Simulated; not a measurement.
# The 1T-VO2 monolayer between two gates

Wanted: Fermi level and gate voltage of the 1T-VO2 monolayer as it is charged.

Program: an electronic-structure code. Level of theory: plane-wave DFT, PBE-D3(BJ), built-in PAW. Results are calculated unless marked as measured.

## 1. The structure

The cell holds 3 atoms: 2 O and 1 V. Cell: a = 2.965 Å, b = 2.965 Å, c = 35.582 Å, α = 90.0°, β = 90.0°, γ = 120.0°. Vacuum lies along c.

## 2. Relaxation

The starting cell is a guess, so the in-plane lattice and the atoms are relaxed first, with the slab cut off from its images along the normal.

Input file input.yaml:

```yaml
crystal:
  lattice:
    - [2.964731, 0.0, 0.0]
    - [-1.4823655, 2.5675323614, 0.0]
    - [0.0, 0.0, 35.5815541778]
  atoms:
    - { symbol: O, position: [0.6666666667, 0.3333333333, 0.4679390877] }
    - { symbol: V, position: [0.0, 0.0, 0.5], spin: 1.0 }
    - { symbol: O, position: [0.3333333333, 0.6666666667, 0.5320609123] }
  periodic: [true, true, false]
magnetization:
  spin_polarized: true
kpoints:
  mp_grid: { grid: [12, 12, 1] }
hamiltonian:
  xc: pbe
  dispersion: d3bj
scf:
  occupations: { method: fermi_dirac, width: 0.05 }
  convergence: { dr2_threshold: 1.0e-09 }
relax:
  f_tol: 0.004
  max_steps: 90
  cell: {}
output:
  write_potential: true
  write_density: true
  volumetric_format: npy
```

Command:

```console
$ dft run input.yaml --threads 4 --pin off --max-ram 6144MiB --backend cpu --events-out ev --progress --plain --runs-dir out
```

Numbers of over 12 decimals in the logs are rounded to 6 here.

What it wrote:

```text
Warning: relax.cell: scf.convergence.dr2_threshold = 1e-9 eV is looser than the 1.98890755787e-10 eV advised for a relaxation that steers and ends on the stress (1e-10 eV for each atom of the cell: 3, times the square of relax.cell.stress_2d_tol = 0.05 N/m over 12.3 Å (the atoms' height at the walk's start and 5 Å past either face), 4.071e-2 GPa, over a crystal's default 0.05). What an SCF threshold leaves in a stress goes as its square root, and in the free energy as the threshold itself, and one threshold admits the most on a small cell: [figures from the program's tests cut] Set scf.convergence.dr2_threshold to 1.98890755787e-10 eV or tighter. [rest of the remark cut]
Engine: dft, aarch64-unknown-linux-gnu
Pseudopotentials: kind: paw
Pseudopotential: O, paw, valence charge 6, recommended cutoff 420 eV (normal), O.paw
Pseudopotential: V, paw, valence charge 13, recommended cutoff 420 eV (normal), V.paw
Functional definition: PBE
  parameter kappa = 0.804
  parameter beta = 0.066725
  exchange = pbe_x(kappa = kappa, mu = beta*pi^2/3)
  correlation = pbe_c(beta = beta)
Crystal: 3 atoms, lattice volume = 270.848 Å³
Basis set: ecut = 420 eV, 5183 PW (Γ), exchange–correlation on 40×40×480 points (8 copies of the dense FFT grid, shifted against one another)
Bands: 17, of which v1, the nominal top of the filled ones, is band 13 counted from 1 (12 counted from 0)
Symmetry: 12 space group operations
Space group: P-3m1 (ITA 164), of the structure as read, at distance tolerance 6.5e-5 Å
Magnetic group: BNS 164.85 (UNI 1315), of the structure as read, at distance tolerance 6.5e-5 Å
k-points: 19 of 144
Non-local potential: O, projectors of the file, l = 0: 2, l = 1: 2, l = 2: 1
Non-local potential: V, projectors of the file, l = 0: 3, l = 1: 2, l = 2: 3, l = 3: 1
PAW form: soft (Blöchl's): semilocal exchange-correlation on the pseudo side does not see the compensation charge
PAW one-centre angular grid: O, 110 points (default); XC on 64 Gauss nodes
PAW one-centre angular grid: V, 590 points (default); XC on 64 Gauss nodes
Initial density: superposition of atomic densities (neutral atoms: chi_scale 0, normalization atom)
Starting moments: Σ|m| = 1 μB on 1 of 3 sites
Initial wavefunctions: pseudopotential atomic-orbital guess
Functional: x = pbe(κ = 0.804, μ = 0.219515), c = pbe(β = 0.066725)
SCF iter   1: F=—  HF=-4052.220011 eV  |F-HF|=—  |Δ(HF+E_count)|=         —  Δρ=3.61e-2 (↑3.61e-2 ↓3.40e-2)  dr2=1.53e1  dr2_m=3.01e-2  M=0.958 μB ∫|m|=0.970 μB  β_m=0.30  ethr=3.10e-3  ⟨swp⟩=12.2  Hψ=5275  notcnv=0
Mixer restart at iter 1: flushing history
preconditioner: auto → LDOS  [metal: Δε(μ)=0.073 eV  Ē_g=10.524 eV  σ=0.050 eV  W_gap=0.34  n_scr=20 (ndim 8)  ℏωp=9.3 eV  f_vac=0.835  D(μ)=1.51/eV (n_scr^D=10)]
spin=Collinear: LDOS preconditioning applied to the charge; magnetization (m = ρ↑ − ρ↓) channel mixes plain (no charge-response kernel on spin).
SCF iter   2: F=—  HF=-4049.708286 eV  |F-HF|=—  |Δ(HF+E_count)|=    2.51e0  Δρ=1.90e-2 (↑1.82e-2 ↓1.90e-2)  dr2=4.64e0  dr2_m=1.52e-2  M=0.987 μB ∫|m|=1.012 μB  β_m=0.47  ethr=3.10e-3  ⟨swp⟩=3.9  Hψ=1977  notcnv=0
SCF iter   3: F=—  HF=-4048.673100 eV  |F-HF|=—  |Δ(HF+E_count)|=    1.04e0  Δρ=4.52e-3 (↑4.52e-3 ↓3.97e-3)  dr2=4.26e-2  dr2_m=1.12e-2  M=0.999 μB ∫|m|=1.078 μB  β_m=0.58  ethr=3.10e-3  ⟨swp⟩=3.8  Hψ=1780  notcnv=0
SCF iter   4: F=—  HF=-4048.703277 eV  |F-HF|=—  |Δ(HF+E_count)|=         —  Δρ=2.26e-3 (↑9.84e-4 ↓2.26e-3)  dr2=1.66e-2  dr2_m=3.28e-3  M=1.000 μB ∫|m|=1.120 μB  β_m=0.58  ethr=1.70e-4  ⟨swp⟩=3.5  Hψ=1983  notcnv=0
SCF iter   5: F=—  HF=-4048.703137 eV  |F-HF|=—  |Δ(HF+E_count)|=   1.40e-4  Δρ=8.56e-4 (↑5.29e-4 ↓8.56e-4)  dr2=6.93e-4  dr2_m=1.02e-3  M=1.000 μB ∫|m|=1.138 μB  β_m=0.79  ethr=6.64e-5  ⟨swp⟩=2.6  Hψ=1007  notcnv=0
SCF iter   6: F=—  HF=-4048.703953 eV  |F-HF|=—  |Δ(HF+E_count)|=   8.16e-4  Δρ=3.07e-4 (↑3.07e-4 ↓1.82e-4)  dr2=4.29e-4  dr2_m=5.21e-5  M=1.000 μB ∫|m|=1.158 μB  β_m=0.78  ethr=2.77e-6  ⟨swp⟩=3.2  Hψ=1438  notcnv=0
SCF iter   7: F=—  HF=-4048.703872 eV  |F-HF|=—  |Δ(HF+E_count)|=   8.11e-5  Δρ=5.47e-5 (↑5.47e-5 ↓3.32e-5)  dr2=1.04e-5  dr2_m=3.25e-6  M=1.000 μB ∫|m|=1.161 μB  β_m=0.79  ethr=1.72e-6  ⟨swp⟩=3.1  Hψ=1276  notcnv=0
SCF iter   8: F=—  HF=-4048.703854 eV  |F-HF|=—  |Δ(HF+E_count)|=   1.86e-5  Δρ=1.95e-5 (↑1.93e-5 ↓1.95e-5)  dr2=5.89e-7  dr2_m=7.03e-7  M=1.000 μB ∫|m|=1.162 μB  β_m=0.81  ethr=4.17e-8  ⟨swp⟩=3.8  Hψ=1405  notcnv=0
SCF iter   9: F=—  HF=-4048.703855 eV  |F-HF|=—  |Δ(HF+E_count)|=   9.68e-7  Δρ=5.69e-6 (↑5.69e-6 ↓5.19e-6)  dr2=1.89e-7  dr2_m=1.73e-8  M=1.000 μB ∫|m|=1.163 μB  β_m=0.77  ethr=2.36e-9  ⟨swp⟩=3.0  Hψ=1413  notcnv=0
SCF iter  10: F=—  HF=-4048.703855 eV  |F-HF|=—  |Δ(HF+E_count)|=   1.20e-7  Δρ=1.59e-6 (↑1.59e-6 ↓7.91e-7)  dr2=2.77e-9  dr2_m=2.24e-9  M=1.000 μB ∫|m|=1.163 μB  β_m=0.89  ethr=7.55e-10  ⟨swp⟩=3.7  Hψ=1498  notcnv=0
SCF iter  11: F=—  HF=-4048.703855 eV  |F-HF|=—  |Δ(HF+E_count)|=   5.79e-8  Δρ=3.45e-7 (↑3.45e-7 ↓2.82e-7)  dr2=1.67e-10  dr2_m=1.68e-10  M=1.000 μB ∫|m|=1.163 μB  β_m=0.93  ethr=1.11e-11  ⟨swp⟩=3.6  Hψ=1514  notcnv=0
SCF iter  12: F=-4048.703855 eV  HF=-4048.703855 eV  |F-HF|=1.24e-10  |Δ(HF+E_count)|=  9.16e-10  Δρ=9.88e-8 (↑9.88e-8 ↓5.01e-8)  dr2=3.42e-11  dr2_m=5.11e-12  M=1.000 μB ∫|m|=1.163 μB  ethr=1.00e-12  ⟨swp⟩=7.6  Hψ=4539  notcnv=0
SCF 1 converged in 12 iterations: F = -4048.703855 eV  dr2 = 3.42e-11
  greatest PAW one-centre occupation: 1.000 electrons in one spin orbital (limit 2), on the V atom at site 1 (counted from 0), in its partial waves of l = 0
relax step   1: F+E_penalty+E_count = -4048.70385488 eV  Δ(F+E_penalty+E_count) = +0.000e0 eV  max|allowed force component| = 2.811e0 eV/Å  Δτ_max = 0.0000 Å  P = -12.252 N/m  Ω = 270.848 Å³  fix = [c, alpha, beta]  reactions: c -0.000 N/m  (12 SCF iters, accepted)
Crystal: 3 atoms, lattice volume = 266.138 Å³
Basis set: ecut = 420 eV, 5135 PW (Γ), exchange–correlation on 40×40×480 points (8 copies of the dense FFT grid, shifted against one another)
Initial density: handed on by an earlier stage of this run
Starting moments: Σ|m| = 1 μB on 1 of 3 sites; this step starts from the density that it was given
Initial wavefunctions: those handed on with the density
iter 1 solved again at ethr=1.14e-3 eV; its pass at ethr=3.10e-3 eV (dr2=2.85e-1 eV) is discarded
SCF iter   1: F=—  HF=-4049.350986 eV  |F-HF|=—  |Δ(HF+E_count)|=         —  Δρ=6.62e-3 (↑6.62e-3 ↓5.58e-3)  dr2=2.89e-1  dr2_m=3.34e-3  M=1.000 μB ∫|m|=1.115 μB  β_m=0.30  ethr=1.14e-3  ⟨swp⟩=2.0  Hψ=4895  notcnv=0
[...]
SCF iter   9: F=—  HF=-4049.336669 eV  |F-HF|=—  |Δ(HF+E_count)|=   8.14e-8  Δρ=7.60e-7 (↑7.60e-7 ↓1.74e-7)  dr2=9.10e-10  dr2_m=4.16e-10  M=1.000 μB ∫|m|=1.092 μB  β_m=0.98  ethr=4.16e-10  ⟨swp⟩=3.4  Hψ=1434  notcnv=0
SCF iter  10: F=-4049.336669 eV  HF=-4049.336669 eV  |F-HF|=4.27e-10  |Δ(HF+E_count)|=   1.27e-8  Δρ=1.15e-7 (↑1.15e-7 ↓6.58e-8)  dr2=4.22e-11  dr2_m=5.68e-12  M=1.000 μB ∫|m|=1.092 μB  ethr=3.64e-12  ⟨swp⟩=8.3  Hψ=5005  notcnv=0
SCF 3 converged in 10 iterations: F = -4049.336669 eV  dr2 = 4.22e-11
relax step   3: F+E_penalty+E_count = -4049.33666884 eV  Δ(F+E_penalty+E_count) = -7.333e-2 eV  max|allowed force component| = 3.396e-1 eV/Å  Δτ_max = 0.0291 Å  P = +0.958 N/m  Ω = 254.886 Å³  energy of the carried Pulay correction = +9.553e-3 eV  fix = [c, alpha, beta]  reactions: c +0.000 N/m  (10 SCF iters, accepted)
[...]
relax step   4: F+E_penalty+E_count = -4049.34248218 eV  Δ(F+E_penalty+E_count) = -5.813e-3 eV  max|allowed force component| = 1.690e-2 eV/Å  Δτ_max = 0.0163 Å  P = -0.235 N/m  Ω = 255.106 Å³  energy of the carried Pulay correction = +9.417e-3 eV  fix = [c, alpha, beta]  reactions: c -0.000 N/m  (9 SCF iters, accepted)
[...]
relax step   5: F+E_penalty+E_count = -4049.34317770 eV  Δ(F+E_penalty+E_count) = -6.955e-4 eV  max|allowed force component| = 1.060e-3 eV/Å  Δτ_max = 0.0031 Å  P = -0.045 N/m  Ω = 254.358 Å³  energy of the carried Pulay correction = +9.879e-3 eV  fix = [c, alpha, beta]  reactions: c -0.000 N/m  (7 SCF iters, accepted)
[...]
relax step   6: F+E_penalty+E_count = -4049.33644783 eV  Δ(F+E_penalty+E_count) = +6.730e-3 eV  max|allowed force component| = 1.212e-3 eV/Å  Δτ_max = 0.0000 Å  P = -0.248 N/m  Ω = 254.358 Å³  fix = [c, alpha, beta]  reactions: c -0.000 N/m  stress off target by 2.48e-1 N/m on what of the cell is left free  SCF on the basis re-selected at this cell (its energy is not comparable with the rows above)  (6 SCF iters)
[...]
relax step   7: F+E_penalty+E_count = -4049.33705058 eV  Δ(F+E_penalty+E_count) = -6.028e-4 eV  max|allowed force component| = 7.086e-4 eV/Å  Δτ_max = 0.0021 Å  P = +0.003 N/m  Ω = 253.634 Å³  energy of the carried Pulay correction = +4.508e-4 eV  fix = [c, alpha, beta]  reactions: c +0.000 N/m  (7 SCF iters, accepted)
iter 1 solved again at ethr=5.52e-8 eV; its pass at ethr=3.10e-3 eV (dr2=1.38e-5 eV) is discarded
SCF iter   1: F=—  HF=-4049.336591 eV  |F-HF|=—  |Δ(HF+E_count)|=         —  Δρ=4.57e-6 (↑4.56e-6 ↓4.57e-6)  dr2=3.41e-8  dr2_m=1.06e-10  M=1.000 μB ∫|m|=1.087 μB  β_m=0.65  ethr=5.52e-8  ⟨swp⟩=6.8  Hψ=8393  notcnv=0
preconditioner: auto → LDOS  [metal: Δε(μ)=0.016 eV  Ē_g=9.823 eV  σ=0.050 eV  W_gap=0.08  n_scr=18 (ndim 8)  ℏωp=9.6 eV  f_vac=0.855  D(μ)=1.65/eV (n_scr^D=12)]
spin=Collinear: LDOS preconditioning applied to the charge; magnetization (m = ρ↑ − ρ↓) channel mixes plain (no charge-response kernel on spin).
SCF iter   2: F=—  HF=-4049.336629 eV  |F-HF|=—  |Δ(HF+E_count)|=   3.84e-5  Δρ=1.62e-6 (↑1.62e-6 ↓1.62e-6)  dr2=8.52e-9  dr2_m=2.80e-11  M=1.000 μB ∫|m|=1.087 μB  β_m=0.55  ethr=1.36e-10  ⟨swp⟩=3.9  Hψ=1619  notcnv=0
SCF iter   3: F=—  HF=-4049.336629 eV  |F-HF|=—  |Δ(HF+E_count)|=   1.15e-9  Δρ=5.44e-7 (↑5.32e-7 ↓5.44e-7)  dr2=9.01e-10  dr2_m=6.54e-12  M=1.000 μB ∫|m|=1.087 μB  β_m=0.64  ethr=3.41e-11  ⟨swp⟩=2.8  Hψ=1101  notcnv=0
SCF iter   4: F=-4049.336629 eV  HF=-4049.336629 eV  |F-HF|=6.14e-9  |Δ(HF+E_count)|=   2.03e-8  Δρ=1.05e-7 (↑9.72e-8 ↓1.05e-7)  dr2=4.90e-11  dr2_m=2.68e-12  M=1.000 μB ∫|m|=1.087 μB  ethr=3.60e-12  ⟨swp⟩=11.9  Hψ=5405  notcnv=0
SCF 8 converged in 4 iterations: F = -4049.336629 eV  dr2 = 4.90e-11
relax step   8: F+E_penalty+E_count = -4049.33662921 eV  Δ(F+E_penalty+E_count) = +4.214e-4 eV  max|allowed force component| = 6.897e-4 eV/Å  Δτ_max = 0.0000 Å  P = -0.006 N/m  Ω = 253.634 Å³  fix = [c, alpha, beta]  reactions: c -0.000 N/m  stress off target by 5.54e-3 N/m on what of the cell is left free  SCF on the basis re-selected at this cell (its energy is not comparable with the rows above)  (4 SCF iters)
basis re-selected at this cell: Δ(F+E_penalty+E_count) = +4.214e-4 eV, ΔP = -0.008 N/m vs the last step (what re-selecting the basis moved, of the pressure what is left beyond the Pulay correction that the steps carried, after the strain that the cell walked since its last selection, with what the two solves' SCF thresholds leave and, on support functions, any second-order correction that the steps lacked; it is no m [...]
WARN: The output density's exchange-correlation potential varies sharply where the density is thin. Do not read a vacuum level from v_tot or v_xc, or from such a field of the output density. On a cell that repeats whose density bears no net charge and no dipole along the vacuum's axis use v_es (v_loc + v_h of the components); under efield.dipole_correction with no amplitude use v_es + v_field, which holds any externa [...]
SCF converged after 4 iterations
Magnetization: 1.0000 μB (13.0000 up, 12.0000 down)
Absolute magnetization: 1.0885 μB (∫|ρ↑−ρ↓|, with the PAW one-centre terms)
Spin contamination: 0.0116 ħ² per cell (⟨S²⟩ above its minimum at these occupations)
Per-site moments (μB) at R_I (Å): [(-0.010125, 0.798712), (0.780069, 0.798712), (-0.010125, 0.798712)]
Free energy (F): -4049.336629 eV
Harris-Foulkes:  -4049.336629 eV  (|F-HF|=6.14e-9)
Internal energy: -4049.322956 eV  (E = F + TS)
E sigma→0 (E₀):  -4049.329793 eV
Entropy (-TS):   -0.013673 eV (-4.558 meV/atom)
Fermi energy:    -6.524633 eV
--- Per-component energies (eV) ---
  E_band       = -660.623794
  E_kinetic    = 684.748485
  E_local      = -64714.969922  (includes V_loc(G=0)·N_el)
  E_nonlocal   = 46.153125
  E_hartree    = 31970.315390
  E_xc         = -277.764551
  E_vxc        = -353.310642  (∫ρ·V_xc dr)
  E_paw        = -1425.637579  (= ΣΔE_a)
  E_vpaw       = -263.880975  (= ΣTr[D̂ρ^β])
  E_aug_tail   = 0.005185  (compensation charges beyond the density's cutoff)
  E_ewald      = 29668.229624
  E_disp       = -0.402712  (pairwise vdW)
  E_smearing   = -0.013673  (= −TS)
  E_closure    = 0.000000  (closes the sum)
  Σ components = -4049.336629   (vs F -4049.336629, Δ=0.00e0)
--- Forces (eV/Å), atoms counted from 1 ---
  atom   1  O      0.00000000    -0.00000000     0.00068969
  atom   2  V      0.00000000    -0.00000000     0.00000000
  atom   3  O      0.00000000     0.00000000    -0.00068969
  max |Σ_I F_I| component: 2.17e-19 eV/Å
--- 2D stress c σ (N/m, compression-positive) ---
       -0.005542       0.000000      -0.000000
        0.000000      -0.005542      -0.000000
       -0.000000      -0.000000      -0.000000
  P = ½ c Tr σ = -0.0055 N/m
--- Band table (eV; the first three rows and the last of 38) ---
  k-point 0 ↑: bands = [... 9 lower, -9.3822, -8.7719, -8.7719, -7.2193, -7.2193, -5.4368, -2.7159, -2.7159]
  k-point 1 ↑: bands = [... 9 lower, -9.3088, -9.1576, -9.0225, -7.0490, -6.9759, -5.4438, -2.9300, -2.7535]
  k-point 2 ↑: bands = [... 9 lower, -10.2348, -9.4735, -8.8877, -6.8443, -6.5564, -5.4813, -3.3459, -2.8315]
  k-point 18 ↓: bands = [... 9 lower, -10.3427, -10.3427, -10.0048, -5.5346, -4.9347, -4.9347, -2.6378, -2.6378]
  the weakly bound empty levels are not read free of the cell's end (no_gap_told)
--- Relaxed structure (6 steps of the walk, 6 accepted, 2 SCFs on fresh bases) ---
  F+E_penalty+E_count = -4049.33662921 eV   max|allowed force component| = 6.897e-4 eV/Å   (the final SCF, on the basis selected at the relaxed cell)
  cell:  # Å, volume = 253.6344 Å³
    - [2.868972, 0, 0]
    - [-1.434486, 2.484602, 0]
    - [0, 0, 35.5815541778]
  atoms:
    - { symbol: O, position: [0.666667, 0.333333, 0.471819] }
    - { symbol: V, position: [0, 0, 0.5] }
    - { symbol: O, position: [0.333333, 0.666667, 0.528181] }
```

Run time: 24 s. Hardware: 4 threads of Arm Neoverse V1, shared host; peak memory 0.64 GiB.

The steps of the relaxation:

```
step  energy less that of the first step (eV)  largest force component (eV/Å)  volume (Å³)
   1                                   0.0000                          2.8112       270.85
   2                                  -0.5595                          0.7537       266.14
   3                                  -0.6328                          0.3396       254.89
   4                                  -0.6386                          0.0169       255.11
   5                                  -0.6393                          0.0011       254.36
  6*                                  -0.6326                          0.0012       254.36
   7                                  -0.6332                          0.0007       253.63
  8*                                  -0.6328                          0.0007       253.63
```

Relaxation steps marked * repeat the geometry before them on a plane-wave basis chosen anew for their cell, so energy and pressure can jump there.

The run keeps the 12 symmetry operations that it works with, so distortions that break them were not tested.

```
cell as run  before  after  change
      a (Å)   2.965  2.869  -3.2 %
      b (Å)   2.965  2.869  -3.2 %
```

The atoms that moved most (Å, along periodic axes as changes of fractional coordinates times the final cell, across vacuum about the mean position):

```
atom     dx     dy      dz  length
  O3  0.000  0.000  -0.138   0.138
  O1  0.000  0.000   0.138   0.138
```

Final coordinates:

```xyz
3
Lattice="2.8690 0.0000 0.0000 -1.4345 2.4846 0.0000 0.0000 0.0000 35.5816" Properties=species:S:1:pos:R:3
O     1.4345    0.8282   16.7880
V     0.0000    0.0000   17.7908
O     0.0000    1.6564   18.7935
```

Numbers from this step:

```
energy at zero smearing : -4049.3298 eV
total moment            : 1.0000 μB
site moments            : -0.01013, 0.7801, -0.01013 μB
```

Site moment by atom:

```
atom  site moment (μB)
  O1            -0.010
  V2             0.780
  O3            -0.010
```

The lattice constant a goes from 2.965 to 2.869 Å.

(Part 1 of 3 ends here.)

[Logs are printed without paths, hosts, clocks, repeated set-up lines and the standing remarks that a program may print on its own settings, such as how far it seeks lower states.]

[Hosts, paths, dates, database ids (printed as entryN), source tags and the programs' standing remarks are cut or masked in the printed files.]

[Maps of the electrostatic potential energy from the program leave out the sawtooth potential of an applied field or a dipole correction, so their vacuum need not be flat; planar profiles and work functions include it.]
